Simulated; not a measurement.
**From PBE to G0W0: Si2MoAs4 (MoSi2N4-type monolayer)**

Aim: the quasiparticle gap of Si2MoAs4 (MoSi2N4-type monolayer), starting from PBE.

Calculated with an electronic-structure code; PBE, then G0W0 on it, plane waves, PAW.

## Step 1: The structure

The cell holds 7 atoms: 1 Mo, 4 As and 2 Si. Its edges and angles: a = 3.751 Å, b = 3.751 Å, c = 46.100 Å, α = 90.0°, β = 90.0°, γ = 120.0°. Vacuum lies along c.

The start is a generated structure, not a measured one. The Coulomb interaction is cut off across the vacuum.

## Step 2: Relaxation

The structure is relaxed first.

This step: DFT, PBE, plane waves, PAW; PAW set soft_1.

input.yaml

```yaml
crystal:
  lattice:
    - [3.7514251, 0.0, 0.0]
    - [-1.87571255, 3.248829437, 0.0]
    - [0.0, 0.0, 46.1]
  atoms:
    - { symbol: Mo, position: [0.0, 0.0, 0.5] }
    - { symbol: As, position: [0.3333333333, 0.6666666667, 0.5379935878] }
    - { symbol: As, position: [0.3333333333, 0.6666666667, 0.4620064122] }
    - { symbol: Si, position: [0.3333333333, 0.6666666667, 0.5873384902] }
    - { symbol: Si, position: [0.3333333333, 0.6666666667, 0.4126615098] }
    - { symbol: As, position: [0.6666666667, 0.3333333333, 0.6024241877] }
    - { symbol: As, position: [0.6666666667, 0.3333333333, 0.3975758123] }
  periodic: [true, true, false]
kpoints:
  mp_grid: { grid: [6, 6, 1] }
hamiltonian:
  xc: pbe
  pseudopotentials: { kind: paw, paw: { folder: soft_1 } }
scf:
  occupations: { method: fermi_dirac, width: 0.02 }
relax:
  f_tol: 0.01
  max_steps: 100
  cell: {}
```

The run is started by

```
$ dft run input.yaml --threads 4 --pin off --max-ram 17510MiB --backend cpu --events-out ev --progress --plain --runs-dir out
```

Numbers of over 12 decimals in the logs are rounded to 6 here.

The log of the run:

```text
Engine: dft, aarch64-unknown-linux-gnu
Pseudopotentials: kind: paw
Pseudopotential: Mo, paw, valence charge 14, recommended cutoff 420 eV (normal), soft_1/Mo.paw
Pseudopotential: As, paw, valence charge 15, recommended cutoff 420 eV (normal), soft_1/As.paw
Pseudopotential: Si, paw, valence charge 4, recommended cutoff 420 eV (normal), soft_1/Si.paw
Functional definition: PBE
  parameter kappa = 0.804
  parameter beta = 0.066725
  exchange = pbe_x(kappa = kappa, mu = beta*pi^2/3)
  correlation = pbe_c(beta = beta)
Crystal: 7 atoms, lattice volume = 561.855 Å³
Basis set: ecut = 420 eV, 11063 PW (Γ), exchange–correlation on 54×54×640 points (8 copies of the dense FFT grid, shifted against one another)
Bands: 50, of which v1, the nominal top of the filled ones, is band 41 counted from 1 (40 counted from 0)
Symmetry: 12 space group operations
Space group: P-6m2 (ITA 187), of the structure as read, at distance tolerance 8.3e-5 Å
k-points: 7 of 36 (time reversal used)
Non-local potential: Mo, projectors of the file, l = 0: 3, l = 1: 2, l = 2: 2, l = 3: 1
Non-local potential: As, projectors of the file, l = 0: 2, l = 1: 2, l = 2: 3, l = 3: 1
Non-local potential: Si, projectors of the file, l = 0: 2, l = 1: 2, l = 2: 1
PAW form: soft (Blöchl's): semilocal exchange-correlation on the pseudo side does not see the compensation charge
PAW one-centre angular grid: Mo, 590 points (default); XC on 64 Gauss nodes
PAW one-centre angular grid: As, 590 points (default); XC on 64 Gauss nodes
PAW one-centre angular grid: Si, 110 points (default); XC on 64 Gauss nodes
Initial density: superposition of atomic densities (neutral atoms: chi_scale 0, normalization atom)
Initial wavefunctions: pseudopotential atomic-orbital guess
Functional: x = pbe(κ = 0.804, μ = 0.219515), c = pbe(β = 0.066725)
SCF iter   1: F=—  HF=-25652.456509 eV  |F-HF|=—  |Δ(HF+E_count)|=         —  Δρ=3.31e-2  dr2=1.13e1  ethr=3.10e-3  ⟨swp⟩=12.4  Hψ=1963  notcnv=0  defer=1
preconditioner: auto → LDOS  [insulator: Δε(μ)=0.119 eV  Ē_g=8.103 eV  σ=0.020 eV  W_gap=0.66  n_scr=70 (ndim 8)  ℏωp=9.1 eV  f_vac=0.707  D(μ)=1.91/eV (n_scr^D=10)  ε∞_Penn≈2.3  β→1.0]
SCF iter   2: F=—  HF=-25661.953715 eV  |F-HF|=—  |Δ(HF+E_count)|=    9.50e0  Δρ=8.96e-2  dr2=1.26e2  ethr=3.10e-3  ⟨swp⟩=5.0  Hψ=971  notcnv=0  defer=15  recentre
SCF iter   3: F=—  HF=-25651.099261 eV  |F-HF|=—  |Δ(HF+E_count)|=    1.09e1  Δρ=1.70e-2  dr2=2.75e0  ethr=3.10e-3  ⟨swp⟩=5.3  Hψ=978  notcnv=0  defer=15
SCF iter   4: F=—  HF=-25650.697661 eV  |F-HF|=—  |Δ(HF+E_count)|=   4.02e-1  Δρ=4.55e-3  dr2=1.92e-1  ethr=3.10e-3  ⟨swp⟩=3.0  Hψ=624  notcnv=0  defer=15
SCF iter   5: F=—  HF=-25650.660089 eV  |F-HF|=—  |Δ(HF+E_count)|=   3.76e-2  Δρ=2.02e-3  dr2=8.96e-2  ethr=2.35e-4  ⟨swp⟩=3.1  Hψ=639  notcnv=0  defer=15
SCF iter   6: F=—  HF=-25650.656663 eV  |F-HF|=—  |Δ(HF+E_count)|=   3.43e-3  Δρ=6.87e-4  dr2=3.80e-3  ethr=1.09e-4  ⟨swp⟩=2.1  Hψ=420  notcnv=0  defer=15
SCF iter   7: F=—  HF=-25650.655859 eV  |F-HF|=—  |Δ(HF+E_count)|=   8.04e-4  Δρ=1.52e-4  dr2=1.71e-4  ethr=4.64e-6  ⟨swp⟩=3.1  Hψ=617  notcnv=0  defer=15
SCF iter   8: F=—  HF=-25650.655960 eV  |F-HF|=—  |Δ(HF+E_count)|=   1.01e-4  Δρ=1.03e-4  dr2=1.26e-4  ethr=2.08e-7  ⟨swp⟩=3.4  Hψ=767  notcnv=0  defer=15
SCF iter   9: F=—  HF=-25650.655962 eV  |F-HF|=—  |Δ(HF+E_count)|=   1.76e-6  Δρ=4.38e-5  dr2=2.20e-5  ethr=1.54e-7  ⟨swp⟩=2.4  Hψ=422  notcnv=0  defer=15
SCF iter  10: F=—  HF=-25650.655999 eV  |F-HF|=—  |Δ(HF+E_count)|=   3.66e-5  Δρ=1.96e-5  dr2=6.58e-6  ethr=2.68e-8  ⟨swp⟩=2.6  Hψ=514  notcnv=0  defer=15
SCF iter  11: F=—  HF=-25650.655999 eV  |F-HF|=—  |Δ(HF+E_count)|=   9.88e-8  Δρ=4.81e-6  dr2=2.98e-7  ethr=8.02e-9  ⟨swp⟩=2.9  Hψ=460  notcnv=0  defer=15
SCF iter  12: F=-25650.655999 eV  HF=-25650.655999 eV  |F-HF|=2.43e-8  |Δ(HF+E_count)|=   2.33e-7  Δρ=1.08e-6  dr2=1.05e-8  ethr=1.22e-10  ⟨swp⟩=7.0  Hψ=1511  notcnv=0
SCF 1 converged in 12 iterations: F = -25650.655999 eV  dr2 = 1.05e-8
  greatest PAW one-centre occupation: 0.999 electrons in one spin orbital (limit 2), on the As atom at site 2 (counted from 0), in its partial waves of l = 2
relax step   1: F+E_penalty+E_count = -25650.65599885 eV  Δ(F+E_penalty+E_count) = +0.000e0 eV  max|allowed force component| = 3.753e0 eV/Å  Δτ_max = 0.0000 Å  P = -3.353 N/m  Ω = 561.855 Å³  fix = [c, alpha, beta]  reactions: c -0.000 N/m  (12 SCF iters, dr2 threshold 1.00e-7 eV, accepted)
[...]
relax step   2: F+E_penalty+E_count = -25652.41917204 eV  Δ(F+E_penalty+E_count) = -1.763e0 eV  max|allowed force component| = 1.476e0 eV/Å  Δτ_max = 0.1946 Å  P = -4.479 N/m  Ω = 554.361 Å³  energy of the carried Pulay correction = +2.362e-4 eV  fix = [c, alpha, beta]  reactions: c -0.000 N/m  (9 SCF iters, dr2 threshold 7.00e-7 eV, accepted)
[...]
relax step   3: F+E_penalty+E_count = -25652.79432754 eV  Δ(F+E_penalty+E_count) = -3.752e-1 eV  max|allowed force component| = 1.149e0 eV/Å  Δτ_max = 0.1942 Å  P = -1.401 N/m  Ω = 526.709 Å³  energy of the carried Pulay correction = +1.136e-3 eV  fix = [c, alpha, beta]  reactions: c -0.000 N/m  (9 SCF iters, dr2 threshold 7.00e-7 eV, accepted)
[...]
relax step   4: F+E_penalty+E_count = -25652.93849598 eV  Δ(F+E_penalty+E_count) = -1.442e-1 eV  max|allowed force component| = 1.299e-1 eV/Å  Δτ_max = 0.0646 Å  P = -0.805 N/m  Ω = 526.341 Å³  energy of the carried Pulay correction = +1.148e-3 eV  fix = [c, alpha, beta]  reactions: c -0.000 N/m  (8 SCF iters, dr2 threshold 7.00e-7 eV, accepted)
[...]
relax step   5: F+E_penalty+E_count = -25652.94195968 eV  Δ(F+E_penalty+E_count) = -3.464e-3 eV  max|allowed force component| = 1.162e-2 eV/Å  Δτ_max = 0.0105 Å  P = -0.196 N/m  Ω = 524.233 Å³  energy of the carried Pulay correction = +1.219e-3 eV  fix = [c, alpha, beta]  reactions: c -0.000 N/m  (6 SCF iters, dr2 threshold 7.00e-7 eV, accepted)
[...]
relax step   6: F+E_penalty+E_count = -25652.94211010 eV  Δ(F+E_penalty+E_count) = -1.504e-4 eV  max|allowed force component| = 4.779e-3 eV/Å  Δτ_max = 0.0021 Å  P = +0.006 N/m  Ω = 523.281 Å³  energy of the carried Pulay correction = +1.251e-3 eV  fix = [c, alpha, beta]  reactions: c +0.000 N/m  (6 SCF iters, dr2 threshold 2.55e-8 eV, accepted)
[...]
relax step   7: F+E_penalty+E_count = -25652.94095486 eV  Δ(F+E_penalty+E_count) = +1.155e-3 eV  max|allowed force component| = 4.768e-3 eV/Å  Δτ_max = 0.0000 Å  P = +0.002 N/m  Ω = 523.281 Å³  fix = [c, alpha, beta]  reactions: c +0.000 N/m  stress off target by 1.52e-3 N/m on what of the cell is left free  SCF on the basis re-selected at this cell (its energy is not comparable with the rows above)  (8 SCF iters)
basis re-selected at this cell: Δ(F+E_penalty+E_count) = +1.155e-3 eV, ΔP = -0.005 N/m vs the last step (what re-selecting the basis moved, of the pressure what is left beyond the Pulay correction that the steps carried, after the strain that the cell walked since its last selection, with what the two solves' SCF thresholds leave and, on support functions, any second-order correction that the steps lacked; it is no measure of the basis error at this ecutwfc). The dense FFT grid was sized anew with the basis: this SCF ran on 25×25×320 points, the steps before it on 27×27×320, so part of this shift can come from that change (see relax.cell in the input reference). [rest of the remark cut]
SCF converged after 8 iterations
Free energy (F): -25652.940955 eV
Harris-Foulkes:  -25652.940955 eV  (|F-HF|=1.78e-10)
Internal energy: -25652.940955 eV  (E = F + TS)
E sigma→0 (E₀):  -25652.940955 eV
Entropy (-TS):   -0.000000 eV (-0.000 meV/atom)
Fermi energy:    -4.539839 eV
--- Per-component energies (eV) ---
  E_band       = -2313.399132
  E_kinetic    = 892.225130
  E_local      = -418954.752910  (includes V_loc(G=0)·N_el)
  E_nonlocal   = -1377.457792
  E_hartree    = 209174.579081
  E_xc         = -569.823552
  E_vxc        = -608.987019  (∫ρ·V_xc dr)
  E_paw        = -12289.678046  (= ΣΔE_a)
  E_vpaw       = -613.584426  (= ΣTr[D̂ρ^β])
  E_aug_tail   = 0.000093  (compensation charges beyond the density's cutoff)
  E_ewald      = 197471.967042
  E_smearing   = -0.000000  (= −TS)
  E_closure    = 0.000000  (closes the sum)
  Σ components = -25652.940955   (vs F -25652.940955, Δ=0.00e0)
--- Forces (eV/Å), atoms counted from 1 ---
  atom   1  Mo    -0.00000000     0.00000000     0.00000000
  atom   2  As    -0.00000000     0.00000000     0.00052375
  atom   3  As     0.00000000     0.00000000    -0.00052375
  atom   4  Si     0.00000000     0.00000000     0.00040058
  atom   5  Si     0.00000000     0.00000000    -0.00040058
  atom   6  As     0.00000000     0.00000000    -0.00476760
  atom   7  As     0.00000000    -0.00000000     0.00476760
  max |Σ_I F_I| component: 5.56e-17 eV/Å
--- 2D stress c σ (N/m, compression-positive) ---
        0.001521      -0.000000      -0.000000
       -0.000000       0.001521      -0.000000
       -0.000000      -0.000000       0.000000
  P = ½ c Tr σ = 0.0015 N/m
--- Relaxed structure (6 steps of the walk, 6 accepted, 1 SCFs on fresh bases) ---
  F+E_penalty+E_count = -25652.94095486 eV   max|allowed force component| = 4.768e-3 eV/Å   (the final SCF, on the basis selected at the relaxed cell)
  cell:  # Å, volume = 523.2809 Å³
    - [3.620359, -7.275624160717912e-18, 0]
    - [-1.810180, 3.135323, 0]
    - [0, 0, 46.1]
  atoms:
    - { symbol: Mo, position: [-4.758098676895717e-17, -5.286776307823467e-17, 0.500000] }
    - { symbol: As, position: [0.333333, 0.666667, 0.532403] }
    - { symbol: As, position: [0.333333, 0.666667, 0.467597] }
    - { symbol: Si, position: [0.333333, 0.666667, 0.583479] }
    - { symbol: Si, position: [0.333333, 0.666667, 0.416521] }
    - { symbol: As, position: [0.666667, 0.333333, 0.607584] }
    - { symbol: As, position: [0.666667, 0.333333, 0.392416] }
```

Elapsed: 37 s, on 4 threads of Arm Neoverse V1, shared host; peak memory 1 GiB.

Step by step:

```
step  energy less that of the first step (eV)  largest force component (eV/Å)  volume (Å³)
   1                                   0.0000                          3.7531       561.85
   2                                  -1.7632                          1.4760       554.36
   3                                  -2.1383                          1.1486       526.71
   4                                  -2.2825                          0.1299       526.34
   5                                  -2.2860                          0.0116       524.23
   6                                  -2.2861                          0.0048       523.28
  7*                                  -2.2850                          0.0048       523.28
```

Relaxation steps marked * repeat the geometry before them on a plane-wave basis chosen anew for their cell, so energy and pressure can jump there.

The run keeps the 12 symmetry operations that it works with, so distortions that break them were not tested.

```
cell as run  before  after  change
      a (Å)   3.751  3.620  -3.5 %
      b (Å)   3.751  3.620  -3.5 %
```

The atoms that moved most (Å, along periodic axes as changes of fractional coordinates times the final cell, across vacuum about the mean position):

```
atom     dx     dy      dz  length
 As3  0.000  0.000   0.258   0.258
 As2  0.000  0.000  -0.258   0.258
 As6  0.000  0.000   0.238   0.238
 As7  0.000  0.000  -0.238   0.238
 Si5  0.000  0.000   0.178   0.178
 Si4  0.000  0.000  -0.178   0.178
```

## Step 3: Bands along the symmetry lines

Levels along a band path and on the mesh show where this functional puts the band edges.

The cell differs from the one that the last finished run ended in (c 46.100 → 43.000 Å).

input.yaml

```yaml
crystal:
  lattice:
    - [3.620359107, 0.0, 0.0]
    - [-1.8101795535, 3.1353229575, 0.0]
    - [0.0, 0.0, 43.0]
  atoms:
    - { symbol: Mo, position: [0.0, 0.0, 0.5] }
    - { symbol: As, position: [0.3333333333, 0.6666666667, 0.5347391276] }
    - { symbol: As, position: [0.3333333333, 0.6666666667, 0.4652608724] }
    - { symbol: Si, position: [0.3333333333, 0.6666666667, 0.5894971082] }
    - { symbol: Si, position: [0.3333333333, 0.6666666667, 0.4105028918] }
    - { symbol: As, position: [0.6666666667, 0.3333333333, 0.615340177] }
    - { symbol: As, position: [0.6666666667, 0.3333333333, 0.384659823] }
  periodic: [true, true, false]
kpoints:
  mp_grid: { grid: [6, 6, 1] }
  band_path:
    path:
      - [0, 0, 0]
      - [0.5, 0, 0]
      - [0.3333333333333, 0.3333333333333, 0]
      - [0, 0, 0]
    npoints: 10
hamiltonian:
  xc: pbe
  pseudopotentials: { kind: paw, paw: { folder: soft_1 } }
scf:
  occupations: { method: fermi_dirac, width: 0.02 }
  n_extra_bands: 6
output:
  eigenvalues: true
  forces: true
  stress: true
  write_density: true
  write_potential: true
  elf: true
  volumetric_format: npy
```

The log of the run:

```text
[...]
Crystal: 7 atoms, lattice volume = 488.093 Å³
Basis set: ecut = 420 eV, 9407 PW (Γ), exchange–correlation on 50×50×576 points (8 copies of the dense FFT grid, shifted against one another)
Bands: 47, of which v1, the nominal top of the filled ones, is band 41 counted from 1 (40 counted from 0)
Symmetry: 12 space group operations
[...]
k-points: 7 of 36 (time reversal used)
[...]
SCF iter   1: F=—  HF=-25654.129263 eV  |F-HF|=—  |Δ(HF+E_count)|=         —  Δρ=2.94e-2  dr2=5.63e0  ethr=3.10e-3  ⟨swp⟩=12.6  Hψ=1817  notcnv=0
[...]
SCF iter  10: F=-25652.940953 eV  HF=-25652.940953 eV  |F-HF|=3.17e-8  |Δ(HF+E_count)|=   4.01e-7  Δρ=1.96e-6  dr2=3.32e-8  ethr=1.22e-10  ⟨swp⟩=24.3  Hψ=3716  notcnv=0
SCF 1 converged in 10 iterations: F = -25652.940953 eV  dr2 = 3.32e-8
[...]
NSCF: frozen V_eff on 31 k-points
WARN: The output density's exchange-correlation potential varies sharply where the density is thin. Do not read a vacuum level from v_tot or v_xc, or from such a field of the output density. On a cell that repeats whose density bears no net charge and no dipole along the vacuum's axis use v_es (v_loc + v_h of the components); under efield.dipole_correction with no amplitude use v_es + v_field, which holds any externa [...]
SCF converged after 10 iterations
Free energy (F): -25652.940953 eV
[...]
Internal energy: -25652.940953 eV  (E = F + TS)
E sigma→0 (E₀):  -25652.940953 eV
Entropy (-TS):   -0.000000 eV (-0.000 meV/atom)
Fermi energy:    -4.540039 eV
[...]
--- Forces (eV/Å), atoms counted from 1 ---
  atom   1  Mo     0.00000000    -0.00000000     0.00000000
  atom   2  As     0.00000000    -0.00000000     0.00046822
  atom   3  As    -0.00000000    -0.00000000    -0.00046822
  atom   4  Si    -0.00000000    -0.00000000     0.00042928
  atom   5  Si    -0.00000000    -0.00000000    -0.00042928
  atom   6  As     0.00000000     0.00000000    -0.00477641
  atom   7  As     0.00000000     0.00000000     0.00477641
  max |Σ_I F_I| component: 9.61e-17 eV/Å
--- 2D stress c σ (N/m, compression-positive) ---
        0.001421       0.000000       0.000000
        0.000000       0.001421       0.000000
        0.000000       0.000000       0.000000
  P = ½ c Tr σ = 0.0014 N/m
--- Band table (eV; the first three rows and the last of 7) ---
  k-point 0: bands = [... 37 lower, -5.5586, -5.5174, -5.5174, -5.0331, -2.4875, -2.4836, -2.1939, -2.1939, ... 2 higher]
  k-point 1: bands = [... 37 lower, -6.1569, -6.0413, -5.7801, -5.2157, -2.9715, -2.9077, -2.1744, -2.0195, ... 2 higher]
  k-point 2: bands = [... 37 lower, -6.7220, -6.0989, -6.0356, -5.6597, -3.4615, -3.2898, -3.2276, -3.0027, ... 2 higher]
  k-point 6: bands = [... 37 lower, -6.6913, -6.6870, -6.5752, -4.8367, -4.2434, -3.8263, -2.8987, -2.4818, ... 2 higher]
```

Wall time 17 s (4 threads); peak memory 1.1 GiB; 66 s of CPU time.

This step gave:

```
filled bands                    : 41
gap                             : 0.5934 eV
valence top at                  : K
conduction bottom at            : K
least direct gap                : 0.5934 eV
cell height                     : 43 Å
thickness between outer atoms   : 9.919 Å
ionisation potential (top face) : 4.837 eV
electron affinity (top face)    : 4.243 eV
```

Over mesh and path the gap is 0.593 eV, direct, at k = (0.333, 0.333, 0.000). The program's warnings for this run: xc potential rough in thin density.

The electronic bands at the labelled points (eV, zero at the top of the highest nominally filled band):

```
  point  band 38  band 39  band 40  band 41  band 42  band 43  band 44  band 45
      Γ    -0.72    -0.68    -0.68    -0.20     2.35     2.35     2.64     2.64
halfway    -1.58    -1.53    -1.15    -0.67     1.59     1.76     2.11     2.27
      M    -2.15    -1.25    -0.84    -0.65     1.31     1.36     1.41     1.53
halfway    -2.12    -1.85    -1.32    -0.30     0.81     1.24     1.57     2.38
      K    -1.85    -1.85    -1.74     0.00     0.59     1.01     1.94     2.35
halfway    -1.82    -1.63    -1.02    -0.73     1.57     1.79     2.11     2.73
      Γ    -0.72    -0.68    -0.68    -0.20     2.35     2.35     2.64     2.64
```

Valence density in the ca plane at fractional y = 0.667, with atoms of As and Si within 0.2 Å of it. It is the smooth field of the valence electrons, not physical close to the nuclei.

Ten steps, logarithmic in the rise over the least value, from '0' (0 e/Å³) to '9' (30 e/Å³), each cell a mean:
```
00000000000000000001111100000001111111000000
00000000000000000001111100000000111110000000
00000000000000000001111110000011111111110000
00000000000000000000111111111222111112221111
00000000000000000000011111112565211124653211
00000000000000000000011111223898311126984221
00000000000000000000011111223787311126874221
00000000000000000000011111111343211122432111
00000000000000000000111111001111111111111000
```
Columns run along c (16.0 Å, from fractional 0.21 to 0.58 of the cell), rows up along a (3.6 Å). Atoms in or near the plane, at fractional coordinates: As at (0.53, 0.33), As at (0.47, 0.33), Si at (0.41, 0.33).

Electrostatic potential energy in the ca plane at fractional y = 0.667, with atoms of As and Si within 0.2 Å of it. With pseudopotentials it is smooth inside the atoms' cores, unlike the true potential.

Ten even steps from '0' (-36 eV) to '9' (0 eV), each cell a mean:
```
99999999987778899999998766789999999887778999
99999999986678999999998656789999999887678999
99999999987778889998888777888899998887789999
99999999998865468875557888765568875467889999
99999999998720016755764788547646730005899999
99999999998502404648994687479955601402799999
99999999998600104647984688469955610203799999
99999999998751137864445788744457852136899999
99999999998877778987778877877789987778889999
```
Columns run along c (16.0 Å, from fractional 0.30 to 0.67 of the cell; values clipped at the 3rd and 97th percentile), rows up along a (3.6 Å). Atoms in or near the plane, at fractional coordinates: As at (0.53, 0.33), As at (0.47, 0.33), Si at (0.59, 0.33), Si at (0.41, 0.33).

[end of part 1 of 2]

[Paths, hosts, dates, memory and timing lines, banners, echoed tables and standing remarks are left out of the program output.]

[Logs are printed without paths, hosts, clocks, repeated set-up lines and the standing remarks that a program may print on its own settings, such as how far it seeks lower states.]

[Runs of the session that timed out or met a known fault of the program may be left out.]

[Cells called generated may have been cut or substituted from an entry of the Crystallography Open Database or the Materials Project.]

[Hosts, paths, dates, database ids (printed as entryN), source tags and the programs' standing remarks are cut or masked in the printed files.]
